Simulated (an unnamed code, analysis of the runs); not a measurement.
# linear Se chain: one bond drawn out, part 3 of 4

How fast does the current decay across a gap in a linear Se chain?

unnamed code; DFT PBE, plane waves, PAW; relaxation of a chain's period (the session's first sound run).

So far, conductance of the junction (G₀): step 4 (the open system, stretch of the bond -0.2 Å) 2.93; step 5 (stretch of the bond 0.3 Å) 2.80.

## 7. The open system, stretch of the bond 0.7 Å

This step: DFT PBE, plane waves, PAW; transmission of a junction in a chain (unnamed code).

The bond is now opened by 0.7 Å, the other bonds kept.

The cell differs from the one that the last finished run ended in (c 31.135 → 31.535 Å).

input.yaml

```yaml
crystal:
  lattice:
    - [7.5, 0.0, 0.0]
    - [0.0, 7.5, 0.0]
    - [0.0, 0.0, 31.5347356106]
  atoms:
    - { symbol: Se, position: [0.5, 0.5, 0.0] }
    - { symbol: Se, position: [0.5, 0.5, 0.075215558] }
    - { symbol: Se, position: [0.5, 0.5, 0.150431116] }
    - { symbol: Se, position: [0.5, 0.5, 0.225646674] }
    - { symbol: Se, position: [0.5, 0.5, 0.300862233] }
    - { symbol: Se, position: [0.5, 0.5, 0.376077791] }
    - { symbol: Se, position: [0.5, 0.5, 0.473491093] }
    - { symbol: Se, position: [0.5, 0.5, 0.548706651] }
    - { symbol: Se, position: [0.5, 0.5, 0.623922209] }
    - { symbol: Se, position: [0.5, 0.5, 0.699137767] }
    - { symbol: Se, position: [0.5, 0.5, 0.774353326] }
    - { symbol: Se, position: [0.5, 0.5, 0.849568884] }
    - { symbol: Se, position: [0.5, 0.5, 0.924784442] }
kpoints:
  mp_grid: { grid: [1, 1, 4] }
scf:
  occupations: { method: fermi_dirac, width: 0.05 }
hamiltonian:
  xc: pbe
output:
  transmission:
    e_range: [-2, 2]
    de: 0.035
    kmesh: [1, 1]
    reduced_basis: true
    leads: [[12, 0]]
  dos: { projected: true, e_range: [-4, 3] }
  write_potential: true
  write_density: true
  volumetric_format: npy
```

Command:

```sh
$ dft run input.yaml --threads 4 --pin off --max-ram 8192MiB --backend cpu --events-out ev --progress --plain --runs-dir out
```

Numbers of over 12 decimals in the logs are rounded to 6 here.

Log:

```text
[...]
Crystal: 13 atoms, lattice volume = 1773.829 Å³
Basis set: ecut = 420 eV, 34649 PW (Γ)
Bands: 125, of which v1, the nominal top of the filled ones, is band 104 counted from 1 (103 counted from 0)
Symmetry: 16 space group operations
[...]
k-points: 3 of 4
[...]
basis      : 497 plane waves across, 39 finite elements along
  points     : 1, standing for a mesh of 1 x 1
[...]
filled         : 55.3 meV over the level at which it is neutral
    channels       : 3.000000e0 a spin
[...]
junction   : crystal 0 to crystal 0, -1.88 to 27.28 Å
    transmission   : 1.890415e0 a spin
[...]
conductance    : 2.6042e14 S/m² at 300 K (2.6046e14 on every other energy)
[...]
resistance     : 1.4200e-3 Ω µm² beyond half of each lead's own
[key lines of the parts left out:]
SCF converged after 8 iterations
Free energy (F): -71090.056634 eV
Fermi energy:    -3.083512 eV
```

Wall time 29 s (4 threads of Intel Xeon Platinum 8488C (Sapphire Rapids), shared host); peak memory 3.2 GiB.

The transmission, one spin by energy, zero at the Fermi level:

energy (eV), transmission, one spin and a bar from the least value:
```
    -2.00       0.72 ###
    -1.90       0.77 ####
    -1.79       0.82 #####
    -1.69       0.87 ######
    -1.58       0.91 #######
    -1.48       0.95 ########
    -1.37       0.98 ########
    -1.23       1.04 ##########
    -1.12       1.09 ###########
    -1.02       1.15 ############
    -0.92       1.20 #############
    -0.81       1.26 ###############
    -0.70       1.32 ################
    -0.60       1.38 #################
    -0.49       1.44 ###################
    -0.39       1.52 ####################
    -0.28       1.61 ######################
    -0.18       1.71 #########################
    -0.07       1.82 ###########################
    -0.01       1.89 ############################
     0.07       1.94 ##############################
     0.14       1.96 ##############################
     0.17       1.96 ##############################
     0.28       1.89 ############################
     0.38       1.73 #########################
     0.48       1.52 ####################
     0.59       1.32 ################
     0.69       1.19 #############
     0.80       1.22 ##############
     0.87       1.56 #####################
     0.91       0.60 
     1.01       0.60 
     1.11       0.60 
     1.22       0.60 
     1.36       0.61 
     1.47       0.61 
     1.57       0.61 
     1.68       0.61 
     1.78       0.61 
     1.89       0.61 
     1.99       0.62
```

The conductance is 1.89 G₀, with 3 channels a spin open in the lead. The conductance is 0.68 times that of the last run that gave one. The lead's Hamiltonian steps by 48.4 meV, which the program calls too much for a lead.

## 8. Transmission between the leads, stretch of the bond 1.2 Å

The bond is now opened by 1.2 Å, the other bonds kept.

The cell differs from the one that the last finished run ended in (c 31.535 → 32.035 Å).

input.yaml, the sections that differ from step 7:

```yaml
crystal:
  lattice:
    - [7.5, 0.0, 0.0]
    - [0.0, 7.5, 0.0]
    - [0.0, 0.0, 32.0347356106]
  atoms:
    - { symbol: Se, position: [0.5, 0.5, 0.0] }
    - { symbol: Se, position: [0.5, 0.5, 0.074041589] }
    - { symbol: Se, position: [0.5, 0.5, 0.148083179] }
    - { symbol: Se, position: [0.5, 0.5, 0.222124768] }
    - { symbol: Se, position: [0.5, 0.5, 0.296166357] }
    - { symbol: Se, position: [0.5, 0.5, 0.370207947] }
    - { symbol: Se, position: [0.5, 0.5, 0.481708874] }
    - { symbol: Se, position: [0.5, 0.5, 0.555750464] }
    - { symbol: Se, position: [0.5, 0.5, 0.629792053] }
    - { symbol: Se, position: [0.5, 0.5, 0.703833643] }
    - { symbol: Se, position: [0.5, 0.5, 0.777875232] }
    - { symbol: Se, position: [0.5, 0.5, 0.851916821] }
    - { symbol: Se, position: [0.5, 0.5, 0.925958411] }
# kpoints, scf, hamiltonian, output: as in step 7
```

Log:

```text
[...]
Crystal: 13 atoms, lattice volume = 1801.954 Å³
Basis set: ecut = 420 eV, 35315 PW (Γ)
Bands: 125, of which v1, the nominal top of the filled ones, is band 104 counted from 1 (103 counted from 0)
Symmetry: 16 space group operations
[...]
k-points: 3 of 4
[...]
basis      : 497 plane waves across, 40 finite elements along
  points     : 1, standing for a mesh of 1 x 1
[...]
filled         : 60.2 meV over the level at which it is neutral
    channels       : 3.000000e0 a spin
[...]
junction   : crystal 0 to crystal 0, -1.88 to 27.78 Å
    transmission   : 7.019800e-1 a spin
[...]
conductance    : 9.6923e13 S/m² at 300 K (9.6971e13 on every other energy)
[...]
resistance     : 7.8976e-3 Ω µm² beyond half of each lead's own
[key lines of the parts left out:]
SCF converged after 9 iterations
Free energy (F): -71089.812609 eV
Fermi energy:    -3.131562 eV
```

The job ended after 26 s (4 threads; peak memory 3.3 GiB; 97 s of CPU time).

The conductance is 0.704 G₀, with 3 channels a spin open in the lead. The conductance is 0.37 times that of the last run that gave one. The lead's Hamiltonian steps by 64.7 meV, which the program calls too much for a lead. The largest term of the program's error estimate is 12 %.

## 9. Transmission between the leads, stretch of the bond 1.8 Å

The bond is now opened by 1.8 Å, the other bonds kept.

The cell differs from the one that the last finished run ended in (c 32.035 → 32.635 Å).

input.yaml

```yaml
crystal:
  lattice:
    - [7.5, 0.0, 0.0]
    - [0.0, 7.5, 0.0]
    - [0.0, 0.0, 32.6347356106]
  atoms:
    - { symbol: Se, position: [0.5, 0.5, 0.0] }
    - { symbol: Se, position: [0.5, 0.5, 0.072680311] }
    - { symbol: Se, position: [0.5, 0.5, 0.145360622] }
    - { symbol: Se, position: [0.5, 0.5, 0.218040934] }
    - { symbol: Se, position: [0.5, 0.5, 0.290721245] }
    - { symbol: Se, position: [0.5, 0.5, 0.363401556] }
    - { symbol: Se, position: [0.5, 0.5, 0.491237822] }
    - { symbol: Se, position: [0.5, 0.5, 0.563918133] }
    - { symbol: Se, position: [0.5, 0.5, 0.636598444] }
    - { symbol: Se, position: [0.5, 0.5, 0.709278755] }
    - { symbol: Se, position: [0.5, 0.5, 0.781959066] }
    - { symbol: Se, position: [0.5, 0.5, 0.854639378] }
    - { symbol: Se, position: [0.5, 0.5, 0.927319689] }
kpoints:
  mp_grid: { grid: [1, 1, 4] }
scf:
  occupations: { method: fermi_dirac, width: 0.05 }
hamiltonian:
  xc: pbe
output:
  transmission:
    e_range: [-2, 2]
    de: 0.035
    kmesh: [1, 1]
    reduced_basis: true
    leads: [[12, 0]]
  dos: { projected: true, e_range: [-4, 3] }
  write_potential: true
  write_density: true
  volumetric_format: npy
  elf: true
```

Log:

```text
[...]
Crystal: 13 atoms, lattice volume = 1835.704 Å³
Basis set: ecut = 420 eV, 35885 PW (Γ)
Bands: 125, of which v1, the nominal top of the filled ones, is band 104 counted from 1 (103 counted from 0)
Symmetry: 16 space group operations
[...]
k-points: 3 of 4
[...]
basis      : 497 plane waves across, 41 finite elements along
  points     : 1, standing for a mesh of 1 x 1
[...]
filled         : 79.9 meV over the level at which it is neutral
    channels       : 3.000000e0 a spin
[...]
junction   : crystal 0 to crystal 0, -1.88 to 28.38 Å
    transmission   : 1.544026e-1 a spin
[...]
conductance    : 2.1357e13 S/m² at 300 K (2.1372e13 on every other energy)
[...]
resistance     : 4.4402e-2 Ω µm² beyond half of each lead's own
[key lines of the parts left out:]
SCF converged after 10 iterations
Free energy (F): -71089.706916 eV
Fermi energy:    -3.163484 eV
```

Run time: 29 s. Hardware: 4 threads; peak memory 3.4 GiB; 1.8 min of CPU time.

The conductance is 0.155 G₀, with 3 channels a spin open in the lead. The conductance is 0.22 times that of the last run that gave one. The lead's Hamiltonian steps by 78.6 meV, which the program calls too much for a lead. The largest term of the program's error estimate is 18 %.

## 10. Landauer integrals

This step: Landauer integrals over the computed T(E), interpolated linearly between its energies (analysis of the runs above).

This step gave:

```
conductance at 300 K, interpolated from T(E) : 0.1550 G₀
thermopower at 300 K                         : -8.394 μV/K
Lorenz number over L0                        : 0.9885
```

T(E) held rigid; rough near sharp steps of T(E). Conductance at 300 K against shift of the leads' level:

shift of the leads' level (eV), conductance at 300 K (G₀) and a bar from the least value:
```
    -1.65      0.047 
    -1.55      0.049 #
    -1.45      0.052 #
    -1.40      0.053 ##
    -1.30      0.056 ##
    -1.20      0.059 ###
    -1.10      0.063 ####
    -1.05      0.065 ####
    -0.95      0.069 #####
    -0.85      0.074 ######
    -0.75      0.079 ########
    -0.65      0.084 #########
    -0.60      0.087 #########
    -0.50      0.092 ###########
    -0.40      0.099 #############
    -0.30      0.108 ###############
    -0.20      0.121 ##################
    -0.15      0.128 ###################
    -0.05      0.146 ########################
     0.05      0.163 ############################
     0.15      0.173 ##############################
     0.20      0.172 ##############################
     0.30      0.157 ##########################
     0.40      0.135 #####################
     0.50      0.116 #################
     0.60      0.105 ##############
     0.65      0.103 #############
     0.75      0.105 ##############
     0.85      0.103 #############
     0.95      0.085 #########
     1.05      0.087 #########
     1.10      0.088 ##########
     1.20      0.090 ##########
     1.30      0.093 ###########
     1.40      0.096 ############
     1.45      0.098 ############
     1.55      0.101 #############
     1.65      0.104 ##############
```

T(E) held rigid; rough near sharp steps of T(E). Thermopower at 300 K against shift of the leads' level:

```tsv
shift of the leads' level (eV)	thermopower at 300 K (μV/K)
-1.65	-4.26
-1.55	-3.94
-1.40	-3.76
-1.30	-3.88
-1.20	-4.14
-1.10	-4.43
-0.95	-4.72
-0.85	-4.75
-0.75	-4.68
-0.65	-4.63
-0.50	-5.01
-0.40	-5.79
-0.30	-7.04
-0.15	-9.13
-0.05	-9.27
0.05	-6.66
0.15	-0.709
0.30	9.37
0.40	11.6
0.50	9.29
0.65	2.03
0.75	-4.47
0.85	16.3
0.95	2.79
1.10	-2.07
1.20	-2.17
1.30	-2.23
1.40	-2.28
1.55	-2.33
1.65	-2.35
```

The two levels move by half the bias each and T(E) is held rigid. Current from the zero-bias T(E) against bias:

```tsv
bias (V)	current from the zero-bias T(E) (μA)
0.000	0
0.100	1.20
0.200	2.39
0.300	3.57
0.400	4.72
0.500	5.83
0.600	6.89
0.700	7.88
0.800	8.82
0.900	9.70
1.000	10.5
1.100	11.3
1.200	12.1
1.300	12.8
1.400	13.5
1.500	14.2
1.600	15.0
1.700	15.7
1.800	16.3
1.900	16.9
2.000	17.5
```

The thermopower is -8.39 μV/K. The Lorenz ratio is 0.99, where the Wiedemann-Franz law gives 1. Moving the level by up to 0.1 eV either way gives -9.4 to -4.0 μV/K.

## 11. Transmission between the leads, stretch of the bond 2.5 Å

This step: DFT PBE, plane waves, PAW; transmission of a junction in a chain (unnamed code).

The bond is now opened by 2.5 Å, the other bonds kept.

The cell differs from the one that the last finished run ended in (c 32.635 → 33.335 Å).

input.yaml

```yaml
crystal:
  lattice:
    - [7.5, 0.0, 0.0]
    - [0.0, 7.5, 0.0]
    - [0.0, 0.0, 33.3347356106]
  atoms:
    - { symbol: Se, position: [0.5, 0.5, 0.0] }
    - { symbol: Se, position: [0.5, 0.5, 0.071154089] }
    - { symbol: Se, position: [0.5, 0.5, 0.142308178] }
    - { symbol: Se, position: [0.5, 0.5, 0.213462267] }
    - { symbol: Se, position: [0.5, 0.5, 0.284616355] }
    - { symbol: Se, position: [0.5, 0.5, 0.355770444] }
    - { symbol: Se, position: [0.5, 0.5, 0.501921378] }
    - { symbol: Se, position: [0.5, 0.5, 0.573075467] }
    - { symbol: Se, position: [0.5, 0.5, 0.644229556] }
    - { symbol: Se, position: [0.5, 0.5, 0.715383645] }
    - { symbol: Se, position: [0.5, 0.5, 0.786537733] }
    - { symbol: Se, position: [0.5, 0.5, 0.857691822] }
    - { symbol: Se, position: [0.5, 0.5, 0.928845911] }
kpoints:
  mp_grid: { grid: [1, 1, 4] }
scf:
  occupations: { method: fermi_dirac, width: 0.05 }
hamiltonian:
  xc: pbe
output:
  transmission:
    e_range: [-2, 2]
    de: 0.035
    kmesh: [1, 1]
    reduced_basis: true
    leads: [[12, 0]]
  dos: { projected: true, e_range: [-4, 3] }
  write_potential: true
  write_density: true
  volumetric_format: npy
```

Log:

```text
[...]
Crystal: 13 atoms, lattice volume = 1875.079 Å³
Basis set: ecut = 420 eV, 36679 PW (Γ)
Bands: 125, of which v1, the nominal top of the filled ones, is band 104 counted from 1 (103 counted from 0)
Symmetry: 16 space group operations
[...]
k-points: 3 of 4
[...]
basis      : 497 plane waves across, 42 finite elements along
  points     : 1, standing for a mesh of 1 x 1
[...]
filled         : 92.9 meV over the level at which it is neutral
    channels       : 3.000000e0 a spin
[...]
junction   : crystal 0 to crystal 0, -1.88 to 29.08 Å
    transmission   : 2.423033e-2 a spin
[...]
conductance    : 3.3541e12 S/m² at 300 K (3.3566e12 on every other energy)
[...]
resistance     : 2.9572e-1 Ω µm² beyond half of each lead's own
[key lines of the parts left out:]
SCF converged after 10 iterations
Free energy (F): -71089.675460 eV
Fermi energy:    -3.199994 eV
```

Elapsed: 29 s, on 4 threads; peak memory 3.4 GiB.

The conductance is 0.0244 G₀, with 3 channels a spin open in the lead. The conductance is 0.16 times that of the last run that gave one. The lead's Hamiltonian steps by 85.2 meV, which the program calls too much for a lead. The largest term of the program's error estimate is 21 %.

## 12. The open system, stretch of the bond 3.3 Å

The bond is now opened by 3.3 Å, the other bonds kept.

The cell differs from the one that the last finished run ended in (c 33.335 → 34.135 Å).

input.yaml, the sections that differ from step 11:

```yaml
crystal:
  lattice:
    - [7.5, 0.0, 0.0]
    - [0.0, 7.5, 0.0]
    - [0.0, 0.0, 34.1347356106]
  atoms:
    - { symbol: Se, position: [0.5, 0.5, 0.0] }
    - { symbol: Se, position: [0.5, 0.5, 0.069486483] }
    - { symbol: Se, position: [0.5, 0.5, 0.138972967] }
    - { symbol: Se, position: [0.5, 0.5, 0.20845945] }
    - { symbol: Se, position: [0.5, 0.5, 0.277945934] }
    - { symbol: Se, position: [0.5, 0.5, 0.347432417] }
    - { symbol: Se, position: [0.5, 0.5, 0.513594616] }
    - { symbol: Se, position: [0.5, 0.5, 0.5830811] }
    - { symbol: Se, position: [0.5, 0.5, 0.652567583] }
    - { symbol: Se, position: [0.5, 0.5, 0.722054066] }
    - { symbol: Se, position: [0.5, 0.5, 0.79154055] }
    - { symbol: Se, position: [0.5, 0.5, 0.861027033] }
    - { symbol: Se, position: [0.5, 0.5, 0.930513517] }
# kpoints, scf, hamiltonian, output: as in step 11
```

Log:

```text
[...]
Crystal: 13 atoms, lattice volume = 1920.079 Å³
Basis set: ecut = 420 eV, 37563 PW (Γ)
Bands: 125, of which v1, the nominal top of the filled ones, is band 104 counted from 1 (103 counted from 0)
Symmetry: 16 space group operations
[...]
k-points: 3 of 4
[...]
basis      : 497 plane waves across, 43 finite elements along
  points     : 1, standing for a mesh of 1 x 1
[...]
filled         : 96.8 meV over the level at which it is neutral
    channels       : 3.000000e0 a spin
[...]
junction   : crystal 0 to crystal 0, -1.88 to 29.88 Å
    transmission   : 2.908567e-3 a spin
[...]
conductance    : 4.0290e11 S/m² at 300 K (4.0322e11 on every other energy)
[...]
resistance     : 2.4796e0 Ω µm² beyond half of each lead's own
[key lines of the parts left out:]
SCF converged after 10 iterations
Free energy (F): -71089.667533 eV
Fermi energy:    -3.246926 eV
```

The job ended after 29 s (4 threads; peak memory 3.5 GiB; 1.8 min of CPU time).

The transmission, one spin by energy, zero at the Fermi level:

```tsv
energy (eV)	transmission, one spin
-2.000	4.9e-4
-1.790	5.9e-4
-1.615	6.8e-4
-1.405	8.0e-4
-1.195	9.5e-4
-0.985	0.00113
-0.810	0.00131
-0.600	0.00156
-0.390	0.00186
-0.215	0.00223
-0.005	0.00291
0.205	0.00341
0.415	0.00308
0.590	0.00299
0.800	0.00352
0.835	0.00450
1.010	0.00348
1.185	0.00395
1.395	0.00465
1.605	0.00550
1.815	0.00654
```

The conductance is 0.00292 G₀, with 3 channels a spin open in the lead. The conductance is 0.12 times that of the last run that gave one. The lead's Hamiltonian steps by 87.0 meV, which the program calls too much for a lead. The largest term of the program's error estimate is 21 %.

## 13. Transmission, stretch of the bond 4.2 Å

The bond is now opened by 4.2 Å, the other bonds kept.

The cell differs from the one that the last finished run ended in (c 34.135 → 35.035 Å).

input.yaml, the sections that differ from step 12:

```yaml
crystal:
  lattice:
    - [7.5, 0.0, 0.0]
    - [0.0, 7.5, 0.0]
    - [0.0, 0.0, 35.0347356106]
  atoms:
    - { symbol: Se, position: [0.5, 0.5, 0.0] }
    - { symbol: Se, position: [0.5, 0.5, 0.06770146] }
    - { symbol: Se, position: [0.5, 0.5, 0.135402919] }
    - { symbol: Se, position: [0.5, 0.5, 0.203104379] }
    - { symbol: Se, position: [0.5, 0.5, 0.270805839] }
    - { symbol: Se, position: [0.5, 0.5, 0.338507298] }
    - { symbol: Se, position: [0.5, 0.5, 0.526089782] }
    - { symbol: Se, position: [0.5, 0.5, 0.593791242] }
    - { symbol: Se, position: [0.5, 0.5, 0.661492702] }
    - { symbol: Se, position: [0.5, 0.5, 0.729194161] }
    - { symbol: Se, position: [0.5, 0.5, 0.796895621] }
    - { symbol: Se, position: [0.5, 0.5, 0.864597081] }
    - { symbol: Se, position: [0.5, 0.5, 0.93229854] }
# kpoints, scf, hamiltonian, output: as in step 12
```

Log:

```text
[...]
Crystal: 13 atoms, lattice volume = 1970.704 Å³
Basis set: ecut = 420 eV, 38589 PW (Γ)
Bands: 125, of which v1, the nominal top of the filled ones, is band 104 counted from 1 (103 counted from 0)
Symmetry: 16 space group operations
[...]
k-points: 3 of 4
[...]
basis      : 497 plane waves across, 44 finite elements along
  points     : 1, standing for a mesh of 1 x 1
[...]
filled         : 97.8 meV over the level at which it is neutral
    channels       : 3.000000e0 a spin
[...]
junction   : crystal 0 to crystal 0, -1.88 to 30.78 Å
    transmission   : 2.686599e-4 a spin
[...]
conductance    : 3.7249e10 S/m² at 300 K (3.7280e10 on every other energy)
[...]
resistance     : 2.6844e1 Ω µm² beyond half of each lead's own
[key lines of the parts left out:]
SCF converged after 11 iterations
Free energy (F): -71089.665973 eV
Fermi energy:    -3.300734 eV
```

It took 32 s on 4 threads; peak memory 3.6 GiB; 1.9 min of CPU time.

The conductance is 2.7e-4 G₀, with 3 channels a spin open in the lead. The conductance is 0.092 times that of the last run that gave one. The lead's Hamiltonian steps by 87.5 meV, which the program calls too much for a lead. The largest term of the program's error estimate is 22 %.

(Continued in part 4 of 4.)

[Logs are printed without paths, hosts, clocks, repeated set-up lines and the standing remarks that a program may print on its own settings, such as how far it seeks lower states.]

[Hosts, paths, dates, database ids (printed as entryN), source tags and the programs' standing remarks are cut or masked in the printed files.]
